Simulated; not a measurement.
**Ta2Al in the C11b ordering: electron–phonon coupling and resistivity**

Wanted: the electron–phonon coupling λ, α²F(ω) and the phonon-limited resistivity of Ta2Al in the C11b ordering, on meshes from cheap to dear.

Main program and level: unnamed code; DFT PBEsol, scalar-relativistic, plane waves, PAW, in the first sound run; inputs show where later runs differ.

Most raw output is cut from this account.

The structure was built from a prototype and need not be the compound's stable phase.

### 1. Starting point

Symmetry: I4/mmm, No. 139, tetragonal system. Conventional cell: a = 3.279 Å, b = 3.279 Å, c = 9.836 Å, α = 90.00°, β = 90.00°, γ = 90.00°. Nearest to Al lie 8 Ta at 2.84 Å. Ta has 4 Al at 2.84 Å and 4 Ta at 2.84 Å nearest. Farther neighbours are not listed.

### 2. Rough relaxation

Large forces or a large pressure at the start call for a first relaxation with loose thresholds.

The input, input.yaml:

```yaml
crystal:
  lattice:
    - [3.27878, 0.0, 0.0]
    - [0.0, 3.27878, 0.0]
    - [1.63939, 1.63939, 4.91817]
  atoms:
    - { symbol: Al, position: [0.0, 0.0, 0.0] }
    - { symbol: Ta, position: [0.66666667, 0.66666667, 0.66666667] }
    - { symbol: Ta, position: [0.33333333, 0.33333333, 0.33333333] }
kpoints:
  mp_grid: { grid: [6, 6, 6] }
hamiltonian:
  xc: pbesol
scf:
  occupations: { method: gaussian, width: 0.1 }
output:
  forces: true
  stress: true
  eigenvalues: true
relax:
  adjacent_minimum: "off"
  f_tol: 0.05
  max_steps: 80
  cell: { stress_tol: 0.5 }
```

Command:

```console
> dft run input.yaml --threads 4 --pin off --max-ram 8192MiB --backend cpu --events-out ev --progress --plain --runs-dir out
```

Run time: 4 s. Hardware: 4 threads of Arm Neoverse V1, shared host; peak memory 0.35 GiB; 13 s of CPU time.

The steps of the relaxation:

```csv
step,energy less that of the first step (eV),largest force component (eV/Å),pressure (GPa),volume (Å³)
1,0.0000,0.8152,-5.53,52.87
2,-0.2310,0.4787,3.27,50.77
3,-0.3688,0.4220,-0.11,51.38
4,-0.3832,0.0824,0.20,51.05
5,-0.3837,0.0064,-0.07,51.08
6*,-0.3843,0.0065,-0.06,51.08
```

Relaxation steps marked * repeat the geometry before them on a plane-wave basis chosen anew for their cell, so energy and pressure can jump there.

Forces are held to the 16 operations that the run works with; a distortion that breaks them can't arise in this run.

```
conventional cell, symmetrised  before  after   change
                         a (Å)   3.279  3.401   +3.7 %
                         b (Å)   3.279  3.401   +3.7 %
                         c (Å)   9.836  8.831  -10.2 %
              volume (Å³/atom)   17.62  17.03   -3.4 %
```

The atoms that moved most (Å, as changes of fractional coordinates times the final cell):

```
atom     dx     dy      dz  length
 Ta2  0.000  0.000  -0.012   0.012
 Ta3  0.000  0.000   0.012   0.012
```

Final coordinates:

```xyz
3
Lattice="3.4013 0.0000 0.0000 0.0000 3.4013 0.0000 1.7007 1.7007 4.4154" Properties=species:S:1:pos:R:3 pbc="T T T"
Al    0.0000    0.0000    0.0000
Ta    3.4013    3.4013    2.9314
Ta    1.7007    1.7007    1.4840
```

This step gave:

* pressure: -0.05940 GPa
* volume per atom: 17.03 Å³
* metallic on mesh: yes
* gap on the k-mesh: 0 eV

The largest force is now 0.0065 eV/Å and the largest stress component 0.21 GPa.

### 3. Relaxation

Lattice constant and positions set the bands and the force constants, so the cell is relaxed first.

input.yaml, the sections that differ from step 2:

```yaml
crystal:
  lattice:
    - [3.4013030831, 0.0, 0.0]
    - [0.0, 3.4013030831, 0.0]
    - [1.7006515415, 1.7006515415, 4.4153884575]
  atoms:
    - { symbol: Al, position: [0.0, 0.0, 0.0] }
    - { symbol: Ta, position: [0.6680495803, 0.6680495803, 0.6639008394] }
    - { symbol: Ta, position: [0.3319504197, 0.3319504197, 0.3360991606] }
kpoints:
  mp_grid: { grid: [10, 10, 10] }
relax:
  adjacent_minimum: "off"
  f_tol: 0.005
  max_steps: 80
  cell: { stress_tol: 0.05 }
# hamiltonian, scf, output: as in step 2
```

The job ended after 9.7 s (4 threads; peak memory 0.41 GiB).

The steps of the relaxation:

```
step  energy less that of the first step (eV)  largest force component (eV/Å)  pressure (GPa)  volume (Å³)
   1                                   0.0000                          0.0376            0.04        51.08
   2                                   0.0007                          0.0828           -0.04        51.15
   3                                  -0.0007                          0.0003           -0.06        51.12
   4                                  -0.0007                          0.0004            0.05        51.09
   5                                  -0.0007                          0.0001            0.00        51.11
   6                                  -0.0007                          0.0001            0.00        51.11
```

The log counts 1 steps on a newly chosen plane-wave basis, not all of them marked here; energy and pressure can jump at such steps. Relaxation step 2 was tried and not accepted.

| conventional cell, symmetrised | before | after | change |
| --- | --- | --- | --- |
| a (Å) | 3.401 | 3.408 | +0.2 % |
| b (Å) | 3.401 | 3.408 | +0.2 % |
| c (Å) | 8.831 | 8.798 | -0.4 % |
| volume (Å³/atom) | 17.03 | 17.04 | +0.0 % |

The relaxed structure:

```cif
data_structure
_symmetry_space_group_name_H-M 'P 1'
_symmetry_Int_Tables_number 1
_cell_length_a 3.4084
_cell_length_b 3.4084
_cell_length_c 5.0161
_cell_angle_alpha 70.139
_cell_angle_beta 70.139
_cell_angle_gamma 90.000
_cell_volume 51.11
loop_
_atom_site_label
_atom_site_type_symbol
_atom_site_fract_x
_atom_site_fract_y
_atom_site_fract_z
_atom_site_occupancy
Al1 Al 0.00000 0.00000 0.00000 1
Ta2 Ta 0.66819 0.66819 0.66362 1
Ta3 Ta 0.33181 0.33181 0.33638 1
```

This step gave:

```
pressure        : 8.98e-5 GPa
volume per atom : 17.04 Å³
```

The largest force is now 9.1e-5 eV/Å and the largest stress component 0.0011 GPa.

### 4. Relaxing tightly for phonons

No force is left; the cell is relaxed once more with another smearing and tight thresholds.

The input, input.yaml:

```yaml
crystal:
  lattice:
    - [3.4083770833, 0.0, 0.0]
    - [0.0, 3.4083770833, 0.0]
    - [1.7041885416, 1.7041885416, 4.3991514951]
  atoms:
    - { symbol: Al, position: [0.0, 0.0, 0.0] }
    - { symbol: Ta, position: [0.6681881966, 0.6681881966, 0.6636236068] }
    - { symbol: Ta, position: [0.3318118034, 0.3318118034, 0.3363763932] }
kpoints:
  mp_grid: { grid: [8, 8, 8] }
hamiltonian:
  xc: pbesol
scf:
  occupations: { method: methfessel_paxton, width: 0.2 }
output:
  forces: true
  stress: true
  eigenvalues: true
relax:
  adjacent_minimum: "off"
  f_tol: 0.001
  max_steps: 60
  cell: { stress_tol: 0.01 }
```

The job ended after 5.3 s (4 threads; peak memory 0.38 GiB).

Little changed from the start: no atom moved by 0.005 Å and no cell edge by 0.1 %.

This step gave:

```
pressure        : 0.005800 GPa
volume per atom : 17.03 Å³
```

The largest force is now 3.2e-5 eV/Å and the largest stress component 0.0066 GPa, small enough for phonons.

### 5. Phonons by linear response: q 2×2×2, k 6×6×6

Couplings are defined for a stable lattice alone, so phonons come first.

The input, input.yaml:

```yaml
crystal:
  lattice:
    - [3.4090784622, 0.0, 0.0]
    - [0.0, 3.4090784622, 0.0]
    - [1.7045392311, 1.7045392311, 4.3955329149]
  atoms:
    - { symbol: Al, position: [0.0, 0.0, 0.0] }
    - { symbol: Ta, position: [0.6680069301, 0.6680069301, 0.6639861398] }
    - { symbol: Ta, position: [0.3319930699, 0.3319930699, 0.3360138602] }
kpoints:
  mp_grid: { grid: [6, 6, 6] }
hamiltonian:
  xc: pbesol
scf:
  occupations: { method: methfessel_paxton, width: 0.2 }
output:
  eigenvalues: true
phonons:
  method: dfpt
  qmesh: [2, 2, 2]
  temperatures: { t_max: 1000, t_step: 50 }
  qpath:
    path:
      - [[0.0, 0.0, 0.0], [0.5, 0.5, 0.5], [0.5, 0.5, 0.75], [0.5, 0.0, 0.5], [0.0, 0.0, 0.0], [0.0, 0.0, 0.5], [0.42480985, 0.0, 0.71240493]]
      - [[0.57519015, 0.0, 0.28759507], [0.0, 0.0, 0.0]]
      - [[0.5, 0.5, 0.5], [0.57519015, 0.42480985, 0.5]]
      - [[0.42480985, 0.42480985, 0.92480985], [0.0, 0.0, 0.5]]
    npoints: 10
```

Run time: 26 s. Hardware: 4 threads; peak memory 0.57 GiB; 99 s of CPU time.

This step gave:

| Property | Result |
| --- | --- |
| zero point energy | 0.09803 eV/cell |
| share of imaginary modes in the plain interpolation between solved wavevectors | 0 |
| highest frequency, solved or plainly interpolated | 313.2 cm⁻¹ |
| Debye temperature (second moment) | 364 K |

Solved on the 2×2×2 mesh alone; all other wavevectors are interpolated. Phonon branches along the path, in cm⁻¹:

| point | branch 1 | branch 2 | branch 3 | branch 4 | branch 5 | branch 6 | branch 7 | branch 8 | branch 9 |
| --- | --- | --- | --- | --- | --- | --- | --- | --- | --- |
| Γ | 0 | 0 | 0 | 139 | 139 | 142 | 286 | 286 | 310 |
| halfway | 41 | 96 | 112 | 120 | 137 | 159 | 280 | 287 | 312 |
| X | 22 | 111 | 119 | 133 | 142 | 169 | 283 | 287 | 313 |
| halfway | 37 | 90 | 132 | 137 | 144 | 165 | 284 | 286 | 313 |
| P | 63 | 63 | 132 | 144 | 154 | 154 | 285 | 285 | 313 |
| halfway | 81 | 93 | 121 | 136 | 141 | 156 | 283 | 285 | 312 |
| N | 90 | 105 | 112 | 130 | 143 | 151 | 281 | 285 | 312 |
| halfway | 58 | 83 | 103 | 127 | 131 | 144 | 283 | 287 | 310 |
| Γ | 0 | 0 | 0 | 139 | 139 | 142 | 286 | 286 | 310 |
| halfway | 52 | 52 | 81 | 132 | 132 | 161 | 289 | 289 | 306 |
| M | 81 | 81 | 117 | 120 | 120 | 177 | 291 | 291 | 301 |
| halfway | 88 | 89 | 104 | 130 | 139 | 166 | 288 | 289 | 305 |
| S | 76 | 104 | 136 | 136 | 138 | 145 | 283 | 285 | 311 |
| jump to S0 | 76 | 104 | 136 | 136 | 138 | 145 | 283 | 285 | 311 |
| halfway | 79 | 88 | 102 | 116 | 129 | 147 | 282 | 287 | 311 |
| Γ | 0 | 0 | 0 | 139 | 139 | 142 | 286 | 286 | 310 |
| jump to X | 22 | 111 | 119 | 133 | 142 | 169 | 283 | 287 | 313 |
| halfway | 33 | 111 | 119 | 132 | 143 | 167 | 283 | 287 | 313 |
| R | 54 | 111 | 119 | 130 | 143 | 164 | 283 | 288 | 313 |
| jump to G | 54 | 111 | 119 | 130 | 143 | 164 | 283 | 288 | 313 |
| halfway | 101 | 101 | 115 | 122 | 137 | 160 | 282 | 292 | 308 |
| M | 81 | 81 | 117 | 120 | 120 | 177 | 291 | 291 | 301 |

Lowest modes at the softest wavevector of the mesh. The modes at q = (0.500, 0.500, 0.000) (shares of kinetic energy by element, %):

```csv
mode,frequency (cm⁻¹),Al %,Ta %
1,22.0,14,86
2,111.3,0,100
3,118.8,20,80
4,133.4,0,100
5,142.5,1,99
6,168.6,0,100
```

Displacements in mode 1 (22.0 cm⁻¹), the largest set to 1, in the home cell:
```
Al1 -1.00 -1.00  0.00
Ta2 -0.68 -0.68  0.00
Ta3 -0.68 -0.68  0.00
```

Displacements in mode 2 (111.3 cm⁻¹), the largest set to 1, in the home cell:
```
Al1  0.00  0.00  0.00
Ta2  1.00 -1.00  0.00
Ta3 -1.00  1.00  0.00
```

Among the solved wavevectors the lowest mode, translations apart, is 22 cm⁻¹, so these are real on this k mesh.

### 6. Resistivity: q 2×2×2, k 6×6×6, scattering 8×8×8

A first run on coarse meshes.

Edit input.yaml of step 5 so:

```diff
@@ -28 +28,5 @@
     npoints: 10
+  electrical_resistivity:
+    mesh: [8, 8, 8]
+    temperatures: [20.0, 50.0, 77.0, 100.0, 150.0, 200.0, 300.0, 400.0, 600.0, 800.0]
+  electron_occupations: "off"
```

It took 55 s on 4 threads; peak memory 0.75 GiB; 3.4 min of CPU time.

Numbers from this step:

```
resistivity at 300 K                 : 43 μΩ cm, mean of the axes
coupling constant λ                  : 0.6914
density of states at the Fermi level : 1.483 states/eV a spin and cell
log mean phonon energy ħω_log        : 12 meV
transport coupling constant λ_tr     : 0.7206, 0.7206, 0.7381 (xx, yy, zz)
Drude plasma energy                  : 4.31, 4.31, 4.629 eV (xx, yy, zz)
resistivity times mean free path     : 10.98, 10.98, 8.697 × 10⁻¹⁶ Ω m² (xx, yy, zz)
second-moment phonon energy ħω₂      : 15.72 meV, from the broadened α²F curve
```

Some points of the scattering mesh along the symmetry lines, up to three branches each (those of largest λ), at most 39 rows; the frequencies are those of the scattering step, which can differ from the solved and plainly interpolated ones; single rows converge slowly. Mode couplings:

```
   q1   q2     q3  branch  ħω (meV)     λ_q  half width (meV)
  0.5  0.5    0.5       1      2.73    4.41             0.153
  0.5  0.5    0.5       2     13.79   0.095            0.0842
  0.5  0.5    0.5       3     14.72   0.176             0.178
  0.5    0    0.5       1     11.12   0.155            0.0892
  0.5    0    0.5       3     13.85   0.165             0.147
  0.5    0    0.5       6     18.71  0.0779             0.127
0.125    0  0.125       1      3.76   0.179            0.0118
0.125    0  0.125       4     16.92   0.174             0.232
0.125    0  0.125       6     17.43   0.145             0.205
    0    0  0.375       1      8.98  0.0991            0.0373
    0    0  0.375       2      8.98  0.0991            0.0373
    0    0  0.375       3     13.27  0.0954            0.0782
    0    0    0.5       1      10.1   0.115            0.0544
    0    0    0.5       2      10.1   0.115            0.0544
    0    0    0.5       3     14.45  0.0701            0.0682
```

Some states were left unconverged by the eigensolver. By its own test the run is not converged in the mesh. λ = 0.691 and 43 μΩ cm at 300 K. The run's own test puts 66 % between its two finest meshes on the component of the resistivity at 300 K that moves most, so it is not converged. By the run's own test λ moves by 41 % between its two finest scattering meshes.

### 7. Electron–phonon run: q 2×2×2, k 8×8×8, scattering 12×12×12

The next rung changes the k mesh of the density and its response; the scattering mesh, which samples the Fermi surface.

Edit input.yaml of step 6 so:

```diff
@@ -10,3 +10,3 @@
 kpoints:
-  mp_grid: { grid: [6, 6, 6] }
+  mp_grid: { grid: [8, 8, 8] }
 hamiltonian:
@@ -29,4 +29,3 @@
   electrical_resistivity:
-    mesh: [8, 8, 8]
+    mesh: [12, 12, 12]
     temperatures: [20.0, 50.0, 77.0, 100.0, 150.0, 200.0, 300.0, 400.0, 600.0, 800.0]
-  electron_occupations: "off"
```

Wall time 1.9 min (4 threads); peak memory 1.1 GiB.

Numbers from this step:

| Item | Value |
| --- | --- |
| zero point energy | 0.09841 eV/cell |
| highest frequency, solved or plainly interpolated | 312.4 cm⁻¹ |
| Debye temperature (second moment) | 365 K |
| resistivity at 300 K | 43.57 μΩ cm, mean of the axes |
| coupling constant λ | 0.6208 |
| density of states at the Fermi level | 1.413 states/eV a spin and cell |
| log mean phonon energy ħω_log | 12.65 meV |
| transport coupling constant λ_tr | 0.6442, 0.6442, 0.6434 (xx, yy, zz) |
| Drude plasma energy | 4.153, 4.153, 4.288 eV (xx, yy, zz) |
| resistivity times mean free path | 11.11, 11.11, 9.564 × 10⁻¹⁶ Ω m² (xx, yy, zz) |
| second-moment phonon energy ħω₂ | 16 meV, from the broadened α²F curve |

By its own test the run is not converged in the mesh. λ = 0.621 and 43.6 μΩ cm at 300 K, against 0.691 and 43 in the run with q 2×2×2, k 6×6×6, scattering 8×8×8 (-10.2 % and +1.3 %). The run's own test puts 12 % between its two finest meshes on the component of the resistivity at 300 K that moves most, more than that change. By the run's own test λ moves by 12 % between its two finest scattering meshes.

### 8. Coupling and resistivity, another input

The zone centre alone is the cheapest phonon mesh there is.

Edit input.yaml of step 7 so:

```diff
@@ -10,3 +10,3 @@
 kpoints:
-  mp_grid: { grid: [8, 8, 8] }
+  mp_grid: { grid: [6, 6, 6] }
 hamiltonian:
@@ -15,2 +15,3 @@
   occupations: { method: methfessel_paxton, width: 0.2 }
+  max_iter: 50
 output:
@@ -19,3 +20,3 @@
   method: dfpt
-  qmesh: [2, 2, 2]
+  qmesh: [1, 1, 1]
   temperatures: { t_max: 1000, t_step: 50 }
@@ -29,3 +30,4 @@
   electrical_resistivity:
-    mesh: [12, 12, 12]
+    mesh: [8, 8, 8]
     temperatures: [20.0, 50.0, 77.0, 100.0, 150.0, 200.0, 300.0, 400.0, 600.0, 800.0]
+  electron_occupations: "off"
```

Wall time 30 s (4 threads); peak memory 0.72 GiB.

The run finished. A setting was moved off its sound value on purpose, so it serves as a test and not as the result.

The fault put into the input: one q point (q = [1, 1, 1], k = [6, 6, 6] and f = [8, 8, 8]).

The input has one q point; the first mend is to solve a q mesh of several points.

### 9. Relaxing tightly for phonons (PBEsol+D3(BJ), PAW)

The cell is relaxed again with the dispersion correction; in a dense metal this tests the correction and need not improve the cell.

This step: DFT PBEsol+D3(BJ), scalar-relativistic, plane waves, PAW.

The input, input.yaml:

```yaml
crystal:
  lattice:
    - [3.4083770833, 0.0, 0.0]
    - [0.0, 3.4083770833, 0.0]
    - [1.7041885416, 1.7041885416, 4.3991514951]
  atoms:
    - { symbol: Al, position: [0.0, 0.0, 0.0] }
    - { symbol: Ta, position: [0.6681881966, 0.6681881966, 0.6636236068] }
    - { symbol: Ta, position: [0.3318118034, 0.3318118034, 0.3363763932] }
kpoints:
  mp_grid: { grid: [8, 8, 8] }
hamiltonian:
  xc: pbesol
  dispersion: d3bj
scf:
  occupations: { method: methfessel_paxton, width: 0.2 }
output:
  forces: true
  stress: true
  eigenvalues: true
basis:
  ecutwfc: 350.0
relax:
  adjacent_minimum: "off"
  f_tol: 0.001
  max_steps: 60
  cell: { stress_tol: 0.01 }
```

Elapsed: 6.6 s, on 4 threads; peak memory 0.37 GiB.

Step by step:

| step | energy less that of the first step (eV) | largest force component (eV/Å) | pressure (GPa) | volume (Å³) |
| --- | --- | --- | --- | --- |
| 1 | 0.0000 | 0.0129 | -5.67 | 51.11 |
| 2 | 0.1074 | 0.3215 | 15.08 | 46.18 |
| 3 | -0.0326 | 0.0498 | -0.56 | 49.63 |
| 4 | -0.0335 | 0.0191 | 0.07 | 49.45 |
| 5 | -0.0335 | 0.0068 | 0.04 | 49.45 |
| 6 | -0.0335 | 0.0002 | 0.00 | 49.46 |
| 7 | -0.0304 | 0.0000 | -0.02 | 49.46 |
| 8 | -0.0304 | 0.0001 | 0.00 | 49.45 |
| 9 | -0.0304 | 0.0001 | 0.00 | 49.45 |

The log counts 2 steps on a newly chosen plane-wave basis, not all of them marked here; energy and pressure can jump at such steps. Relaxation step 2 was tried and not accepted.

```csv
"conventional cell, symmetrised",before,after,change
a (Å),3.408,3.374,-1.0 %
b (Å),3.408,3.374,-1.0 %
c (Å),8.798,8.688,-1.3 %
volume (Å³/atom),17.04,16.48,-3.2 %
```

The relaxed structure:

```xyz
3
Lattice="3.3740 0.0000 0.0000 0.0000 3.3740 0.0000 1.6870 1.6870 4.3441" Properties=species:S:1:pos:R:3 pbc="T T T"
Al    0.0000    0.0000    0.0000
Ta    3.3740    3.3740    2.8926
Ta    1.6870    1.6870    1.4514
```

Numbers from this step:

| Property | Result |
| --- | --- |
| pressure | 7.51e-6 GPa |
| volume per atom | 16.48 Å³ |

The largest force is now 5.9e-5 eV/Å and the largest stress component 6.4e-4 GPa, small enough for phonons.

(Continued in part 2 of 2.)

[Logs are printed without paths, hosts, clocks, repeated set-up lines and the standing remarks that a program may print on its own settings, such as how far it seeks lower states.]

[Hosts, paths, dates, database ids (printed as entryN), source tags and the programs' standing remarks are cut or masked in the printed files.]
